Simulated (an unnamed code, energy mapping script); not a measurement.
# Spin model of EuS in the rock-salt structure from collinear orders, part 2 of 2

Aim: the exchange couplings of EuS in the rock-salt structure from the energies of a few collinear orders, and the ordering temperature that they give.

HSE06; plane waves, collinear spin, no spin–orbit coupling.

So far. Step 2 (Parallel start in cell A (4 atoms)): The run ends ferromagnetic. Step 3 (Run 2 (compensated +−; cell A, 4 atoms)): The run ends antiferromagnetic, 7.01 meV a magnetic atom above the parallel order of its cell.

## Step 4: Run 3 (parallel; cell B, 4 atoms)

A new cell needs its own zero of energy.

This run holds the same structure in another cell (c 5.983 → 7.328 Å, α 90.0 → 73.2°, β 90.0 → 73.2°, γ 90.0 → 60.0°).

The input, input.yaml:

```yaml
crystal:
  lattice:
    - [0.0, -2.991571487, -2.991571487]
    - [-2.991571487, 0.0, -2.991571487]
    - [2.991571487, 2.991571487, -5.983142974]
  atoms:
    - { symbol: Eu, position: [0.5, 0.5, 0.5], spin: 7.0 }
    - { symbol: Eu, position: [0.0, 0.0, 0.0], spin: 7.0 }
    - { symbol: S, position: [0.75, 0.75, 0.75] }
    - { symbol: S, position: [0.25, 0.25, 0.25] }
magnetization:
  spin_polarized: true
kpoints:
  mp_grid: { grid: [5, 5, 5] }
hamiltonian:
  xc: hse06
scf:
  occupations: { method: fermi_dirac, width: 0.05 }
output:
  eigenvalues: true
```

Command:

```
> dft run input.yaml --threads 4 --pin off --max-ram 8192MiB --backend cpu --events-out ev --progress --plain --runs-dir out
```

Numbers of over 12 decimals in the logs are rounded to 6 here.

What it wrote:

```text
[...]
Crystal: 4 atoms, lattice volume = 107.092 Å³
Basis set: ecut = 420 eV, 2093 PW (Γ)
Bands: 36, of which v1, the nominal top of the filled ones, is band 23 counted from 1 (22 counted from 0)
Symmetry: 24 space group operations
[...]
k-points: 19 of 125
[...]
Starting moments: Σ|m| = 14 μB on 2 of 4 sites
[...]
--- Band table (eV; the first three rows and the last of 38) ---
  k-point 0 ↑: bands = [... 19 lower, 8.3687, 8.4615, 8.4615, 8.4877, 8.4918, 8.4929, 8.4929, 8.4943, ... 9 higher]
  k-point 1 ↑: bands = [... 19 lower, 8.3794, 8.4787, 8.4787, 8.4822, 8.4822, 8.4920, 8.4941, 8.4954, ... 9 higher]
  k-point 2 ↑: bands = [... 19 lower, 8.4075, 8.4447, 8.4447, 8.4926, 8.4934, 8.5385, 8.5536, 8.5536, ... 9 higher]
  k-point 18 ↓: bands = [... 19 lower, 15.4610, 15.5706, 15.8996, 15.9346, 15.9931, 16.2908, 16.4111, 16.7612, ... 9 higher]
[key lines of the parts left out:]
Magnetization: 14.0000 μB (30.0000 up, 16.0000 down)
Free energy (F): -19351.948189 eV
Fermi energy:    9.464446 eV
```

It took 1.7 min on 4 threads of Arm Neoverse V1, shared host; peak memory 2.7 GiB; 6.2 min of CPU time.

The run ends ferromagnetic. For each magnetic atom its energy differs from the parallel run of the first cell by -6.00 meV, an error that one common reference would have brought in.

## Step 5: Order 4: compensated +−, cell B of 4 atoms

This order reverses 6 of the 12 neighbours at 4.23 Å and 6 of the 6 neighbours at 5.98 Å, counted for an average magnetic atom.

Changes to input.yaml since step 4:

```diff
@@ -7,3 +7,3 @@
     - { symbol: Eu, position: [0.5, 0.5, 0.5], spin: 7.0 }
-    - { symbol: Eu, position: [0.0, 0.0, 0.0], spin: 7.0 }
+    - { symbol: Eu, position: [0.0, 0.0, 0.0], spin: -7.0 }
     - { symbol: S, position: [0.75, 0.75, 0.75] }
```

What it wrote:

```text
[...]
Crystal: 4 atoms, lattice volume = 107.092 Å³
Basis set: ecut = 420 eV, 2093 PW (Γ)
Bands: 36, of which v1, the nominal top of the filled ones, is band 23 counted from 1 (22 counted from 0)
Symmetry: 12 space group operations
[...]
k-points: 19 of 125
[...]
Starting moments: Σ|m| = 14 μB on 2 of 4 sites
[...]
--- Band table (eV; the first three rows and the last of 38) ---
  k-point 0 ↑: bands = [... 19 lower, 8.5200, 8.7425, 8.7694, 8.7694, 11.7057, 12.1804, 12.1805, 12.1805, ... 9 higher]
  k-point 1 ↑: bands = [... 19 lower, 8.5200, 8.6807, 8.7243, 8.7243, 12.0228, 12.3235, 12.3504, 12.3504, ... 9 higher]
  k-point 2 ↑: bands = [... 19 lower, 8.5199, 8.6219, 8.6621, 8.6621, 12.0736, 12.6745, 12.7668, 12.7668, ... 9 higher]
  k-point 18 ↓: bands = [... 19 lower, 8.4820, 8.4896, 8.5021, 8.5445, 11.0863, 13.2059, 13.7382, 15.0951, ... 9 higher]
[key lines of the parts left out:]
Magnetization: 0.0000 μB (23.0000 up, 23.0000 down)
Free energy (F): -19351.939027 eV
Fermi energy:    9.512931 eV
```

Wall time 1.8 min (4 threads); peak memory 2.7 GiB; 6.8 min of CPU time.

The run ends antiferromagnetic, 4.58 meV a magnetic atom above the parallel order of its cell.

## Step 6: Mapping onto a Heisenberg model

Each energy difference is a sum of couplings weighted by the pairs that the order reverses. A few near shells are fitted to the differences by least squares. Energies are those extrapolated to zero occupation width, not the free energies F.

The orders side by side; each is measured from the parallel order in the same cell and on the same mesh:

| order | atoms | energy (meV a magnetic atom) | moments (μB) | moments kept as typed | opposed neighbours at 4.23, 5.98 Å |
| --- | --- | --- | --- | --- | --- |
| parallel in cell A | 4 | 0.00 | 6.89 | yes | 0, 0 |
| compensated +− in cell A | 4 | 7.01 | 6.89 | yes | 8, 0 |
| parallel in cell B | 4 | 0.00 | 6.89 | yes | 0, 0 |
| compensated +− in cell B | 4 | 4.58 | 6.89 | yes | 6, 6 |

Fitted to E = −Σ J e·e over ordered pairs of unit vectors (J > 0 favours parallel moments):

| pair | distance (Å) | neighbours | J (meV) |
| --- | --- | --- | --- |
| Eu–Eu | 4.23 | 12 | 0.438 |
| Eu–Eu | 5.98 | 6 | -0.0562 |

These orders cannot tell some unfitted shells from fitted ones: the value at 4.23 Å holds J(4.23) + 2 J(7.33); other unfitted shells add to the values wholly or in part. No temperature is drawn.

Limits of this fit: the parallel runs differ by 6 meV between cells, so mesh or basis is not converged.

## Step 7: Beside the first set of runs

The first set of orders, under PBE+U (6 eV), took 75 s of CPU time summed over its finished orders (seed run apart), these 19 min.

| quantity | this set | first set |
| --- | --- | --- |
| J at 4.23 Å, meV | 0.438 | 0.381 |
| J at 5.98 Å, meV | -0.0562 | -0.0899 |

The coupling that led in the first set goes from 0.381 to 0.438 meV.

## Step 8: Results

```json
{
  "lowest order tried": "parallel",
  "largest fitted value (a combination of shells), Eu–Eu at 4.23 Å": "0.438 meV"
}
```

What this shows: Of the orders tried, EuS in the rock-salt structure prefers parallel moments under HSE06. Orders that were not tried, spirals among them, may lie lower. The coupling at 4.23 Å is 1.2 times that of the first set, at 15 times the CPU time. The largest fitted value is 0.44 meV, at 4.23 Å. It is a combination of shells that these orders cannot split, so neither its size nor its sign can be laid on that pair alone. The orders also reverse pairs at 7.33 Å, which are not fitted, so the fitted values hold their part too. No fitted order reverses the pairs at 8.46 Å, so their coupling is unknown and is set to zero in the model. 2 energy differences fix 2 couplings with none to spare, so the fit tests nothing. Moments change by under 0.1 % against the parallel run of the same cell, so their size stays put. With a near shell that the orders cannot separate, no temperature is given. The fit is in doubt: the parallel runs differ by 6 meV between cells, so mesh or basis is not converged. The couplings are then rough, the small ones most of all. The cell was built from a prototype and relaxed; a distortion that needs a larger cell, or another structure that the compound may prefer, is not captured.

[Logs and program files are shortened in this print: banners, set-up blocks, solver, clock and traceback lines can be left out without a mark of their own.]

[Logs are printed without paths, hosts, clocks, repeated set-up lines and the standing remarks that a program may print on its own settings, such as how far it seeks lower states.]

[Hosts, paths, dates, database ids (printed as entryN), source tags and the programs' standing remarks are cut or masked in the printed files.]

[Where a cell is said to come from a database of computed structures, the database is the Materials Project.]
